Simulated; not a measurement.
## Atom list for Liquid SrI2 from DFT dynamics (135 atoms)

The starting structure: 135 atoms (45 Sr, 90 I) packed at random in a cube at 4.01 g/cm³ and pushed apart as soft spheres, cations and anions kept from their own kind; a start for melting by ab initio MD, not an equilibrated structure. The density is the measured one of the melt at 900 K (4.0065 g/cm³).

Geometry: the frame at 1620 fs of a trajectory, stage 'liquid at 900 K' (instantaneous temperature 748 K). Computed with an electronic-structure code: Kohn-Sham DFT, PBE+D3(BJ), PAW (set soft_2, large core), plane waves; cutoff 420 eV, Γ point, fermi-dirac smearing of 0.078 eV; density 4.01 g/cm³.

Cell vectors (Å):

```
18.535 0.000 0.000
0.000 18.535 0.000
0.000 0.000 18.535
```

Positions (Å):

```
1 Sr 8.623 2.383 10.297
2 Sr 0.144 4.821 9.779
3 Sr 10.752 15.572 17.406
4 Sr 5.074 5.077 13.054
5 Sr 10.805 2.254 14.453
6 Sr 6.339 10.728 13.111
7 Sr 17.662 12.226 13.477
8 Sr 18.221 8.278 1.634
9 Sr 13.246 16.297 12.352
10 Sr 7.292 3.324 5.359
11 Sr 9.013 6.445 16.586
12 Sr 16.947 10.099 7.184
13 Sr 5.747 18.315 15.029
14 Sr 6.852 16.566 9.387
15 Sr 12.160 9.851 6.925
16 Sr 16.334 1.410 7.370
17 Sr 12.900 16.285 2.712
18 Sr 14.264 12.218 2.971
19 Sr 16.719 16.473 15.897
20 Sr 14.235 5.724 9.942
21 Sr 4.029 1.321 8.907
22 Sr 8.063 11.876 7.266
23 Sr 1.212 15.558 7.142
24 Sr 0.278 13.172 0.670
25 Sr 15.544 3.152 14.162
26 Sr 3.535 9.611 9.021
27 Sr 4.437 9.306 17.044
28 Sr 3.845 3.695 0.142
29 Sr 2.969 5.351 4.447
30 Sr 8.858 0.269 1.045
31 Sr 1.187 6.881 16.039
32 Sr 4.495 9.781 4.517
33 Sr 18.002 0.888 1.657
34 Sr 12.756 3.232 0.796
35 Sr 3.663 14.259 12.311
36 Sr 2.866 17.846 3.149
37 Sr 10.335 10.260 16.975
38 Sr 6.220 13.932 1.707
39 Sr 13.000 8.104 2.613
40 Sr 12.652 3.170 5.500
41 Sr 13.982 14.569 7.780
42 Sr 14.893 8.169 14.611
43 Sr 1.767 0.234 12.280
44 Sr 8.510 7.207 8.219
45 Sr 12.099 12.104 12.523
46 I 10.344 14.496 14.079
47 I 14.468 4.921 2.735
48 I 13.818 9.616 11.963
49 I 6.279 16.354 17.834
50 I 17.594 5.624 14.036
51 I 11.690 12.869 5.723
52 I 2.546 7.131 10.777
53 I 7.496 11.449 3.658
54 I 13.471 1.975 8.316
55 I 4.153 17.668 6.365
56 I 4.326 11.116 1.504
57 I 11.740 7.360 9.321
58 I 5.320 5.986 16.816
59 I 13.116 3.715 16.353
60 I 12.145 18.474 0.480
61 I 11.223 10.772 1.602
62 I 15.010 11.731 8.798
63 I 11.980 16.284 9.441
64 I 5.001 18.419 11.705
65 I 18.420 13.907 16.136
66 I 17.866 9.179 13.878
67 I 16.682 7.830 9.578
68 I 16.473 2.787 10.753
69 I 4.258 3.680 7.146
70 I 15.115 9.931 1.153
71 I 0.733 11.721 8.626
72 I 6.348 4.646 10.167
73 I 16.466 16.791 8.159
74 I 6.680 13.952 12.131
75 I 13.515 1.271 12.419
76 I 10.513 11.711 9.234
77 I 11.834 18.096 5.507
78 I 3.422 1.731 14.896
79 I 14.773 9.416 5.038
80 I 18.102 11.231 3.349
81 I 0.027 17.456 4.560
82 I 16.321 6.963 17.942
83 I 3.629 15.851 15.061
84 I 10.725 6.298 1.306
85 I 10.674 3.133 3.297
86 I 13.197 14.035 0.702
87 I 3.319 14.851 9.406
88 I 6.233 0.179 3.017
89 I 9.500 15.978 2.192
90 I 9.475 18.331 16.199
91 I 0.976 18.367 8.973
92 I 17.579 0.552 14.166
93 I 1.203 5.138 0.031
94 I 9.241 13.033 18.340
95 I 13.794 16.761 15.911
96 I 3.343 7.877 2.093
97 I 8.468 15.114 6.944
98 I 5.345 11.853 15.707
99 I 6.391 9.311 9.883
100 I 9.505 4.370 7.341
101 I 2.153 2.709 3.204
102 I 12.532 7.169 5.359
103 I 11.722 7.923 15.854
104 I 3.287 8.280 14.046
105 I 4.750 12.218 6.914
106 I 14.558 11.645 15.384
107 I 2.649 15.270 1.003
108 I 18.272 6.409 3.935
109 I 7.743 8.618 0.212
110 I 13.626 5.782 13.196
111 I 0.449 3.940 6.865
112 I 6.393 1.750 17.500
113 I 6.997 0.946 7.520
114 I 15.384 14.588 4.677
115 I 6.405 6.584 5.594
116 I 1.393 10.257 17.997
117 I 6.314 4.036 2.216
118 I 2.022 11.425 12.188
119 I 9.823 3.453 17.458
120 I 15.173 4.964 7.037
121 I 1.878 0.424 18.398
122 I 9.330 18.107 11.395
123 I 15.518 14.280 12.277
124 I 2.422 14.353 4.585
125 I 15.532 1.294 4.065
126 I 16.027 2.247 18.091
127 I 0.735 15.495 12.360
128 I 2.889 7.746 6.490
129 I 9.113 9.175 5.935
130 I 7.399 2.396 13.400
131 I 9.404 10.879 14.007
132 I 7.489 7.489 13.388
133 I 2.613 3.266 11.125
134 I 10.449 4.507 12.149
135 I 16.628 15.961 0.766
```

Predict the forces.

Columns: atom, fx, fy, fz (forces in eV/Å).

```
1 0.198 0.520 -0.086
2 0.070 0.815 0.023
3 0.110 0.129 -0.213
4 0.111 0.107 0.196
5 -0.003 0.034 -0.026
6 0.206 -0.517 -0.586
7 -0.026 0.148 0.045
8 -0.016 0.546 -0.417
9 -0.703 0.983 0.445
10 -0.561 0.117 -0.749
11 -0.450 -0.269 0.547
12 0.810 -0.430 -0.259
13 0.677 -0.442 0.553
14 0.164 -0.267 -0.211
15 0.001 0.186 0.440
16 0.552 0.340 -0.410
17 -0.091 0.890 1.272
18 -0.399 -0.449 0.671
19 0.766 0.291 0.344
20 0.246 -0.550 0.111
21 -0.381 -0.607 -0.271
22 -0.382 0.555 -0.612
23 -0.104 0.325 -0.160
24 0.129 0.179 0.650
25 -0.107 -0.023 0.255
26 -1.280 0.581 -0.270
27 0.347 -0.480 0.905
28 0.924 -1.046 0.147
29 0.049 0.392 0.123
30 -0.743 0.612 -0.305
31 -0.779 0.489 -0.252
32 0.530 0.363 -0.378
33 -0.861 0.118 0.519
34 -0.030 0.164 0.368
35 -0.769 -0.079 0.902
36 0.595 -0.331 0.117
37 -0.571 1.079 1.362
38 0.032 -0.103 -0.303
39 -0.238 -0.389 -1.215
40 1.041 0.053 0.352
41 -0.026 0.229 -0.707
42 0.447 0.575 0.711
43 -0.308 -0.339 0.318
44 -0.242 -0.294 0.381
45 -0.049 -0.003 0.219
46 0.840 0.484 -0.188
47 0.091 0.280 0.227
48 0.015 -0.077 -0.182
49 0.437 -0.261 0.408
50 0.183 -0.582 -0.177
51 0.371 -0.009 -0.331
52 -0.140 -0.269 -0.423
53 -0.270 0.506 0.187
54 -0.775 -0.358 0.592
55 -0.577 -0.274 0.140
56 0.410 1.138 -0.179
57 -0.730 0.502 -0.226
58 -0.171 -0.125 -0.313
59 0.527 0.110 -1.264
60 0.170 0.099 0.116
61 0.569 -0.627 0.615
62 -0.604 0.252 0.241
63 0.229 -0.295 0.245
64 0.109 -0.442 -0.535
65 0.268 -0.398 -0.187
66 0.055 0.033 0.192
67 0.285 -0.155 0.038
68 0.217 0.291 -0.040
69 0.176 0.724 -1.054
70 0.471 0.010 -0.648
71 0.029 -0.094 -0.425
72 0.123 0.310 -0.111
73 -0.521 -0.635 -0.022
74 0.687 -0.144 -0.341
75 -0.574 -0.476 0.402
76 0.263 -0.106 0.805
77 0.202 -0.193 -0.481
78 -0.731 0.713 -0.296
79 1.093 1.408 -0.069
80 0.149 0.140 -0.052
81 0.010 0.347 -0.143
82 0.188 -0.136 -0.794
83 0.032 0.224 -0.172
84 0.119 0.198 -0.459
85 -1.247 -0.507 -0.484
86 -0.144 -0.034 -0.795
87 0.602 0.329 -0.556
88 -0.036 -0.119 0.179
89 0.201 -0.266 0.141
90 -0.042 -0.372 -0.331
91 0.575 0.650 0.484
92 0.092 -0.062 0.022
93 -0.539 0.127 0.060
94 -0.771 -0.009 -0.489
95 -0.983 -0.031 -0.497
96 -0.167 -0.957 0.365
97 -0.376 -0.001 0.431
98 -0.008 0.702 0.224
99 0.937 0.117 0.214
100 0.545 -0.454 0.204
101 -0.166 -0.775 -0.385
102 -1.592 -1.705 0.959
103 0.590 -0.743 -0.340
104 0.394 -0.099 0.686
105 0.196 -0.868 0.145
106 -0.196 -0.083 -0.148
107 0.252 -0.122 -0.303
108 0.132 -0.351 0.575
109 0.027 0.268 -0.889
110 0.355 -0.508 -0.499
111 -0.130 -0.425 0.004
112 -0.337 0.174 0.178
113 0.808 -0.254 0.849
114 -0.065 0.335 0.088
115 0.085 -0.017 -0.078
116 -0.454 -0.444 -0.611
117 -0.180 0.370 0.382
118 0.656 0.151 0.023
119 -0.613 -0.081 0.032
120 0.227 0.072 -0.275
121 0.423 0.075 -0.007
122 -0.284 -0.386 0.005
123 -0.258 -0.112 -0.211
124 0.168 -0.256 0.008
125 -0.197 0.055 0.167
126 0.180 -0.269 0.073
127 -0.481 0.301 0.001
128 -0.382 0.627 0.387
129 0.375 0.086 0.084
130 -0.172 0.244 0.411
131 0.068 -0.147 -0.260
132 -0.171 -0.232 0.325
133 -0.003 -0.188 0.325
134 -0.331 -0.362 -0.341
135 0.326 0.239 -0.175
```

Only the Γ point is sampled, in a cell whose shortest periodic width is 19 Å.

The r.m.s. force component is 0.463 eV/Å; the longest force, 2.52 eV/Å, acts on I102. The energy lies 22.9 meV/atom below that of the first step of this run.

Measured cost: 15 min on 1 × NVIDIA GB200 with 32 threads of Arm Neoverse V2, shared host (dynamics of 1020 steps, PBE+D3(BJ), SrI2, 135 atoms, k-mesh 1×1×1, cutoff 420 eV).

[Logs are printed without paths, hosts, clocks, repeated set-up lines and the standing remarks that a program may print on its own settings, such as how far it seeks lower states.]

[Hosts, paths, dates, database ids (printed as entryN), source tags and the programs' standing remarks are cut or masked in the printed files.]
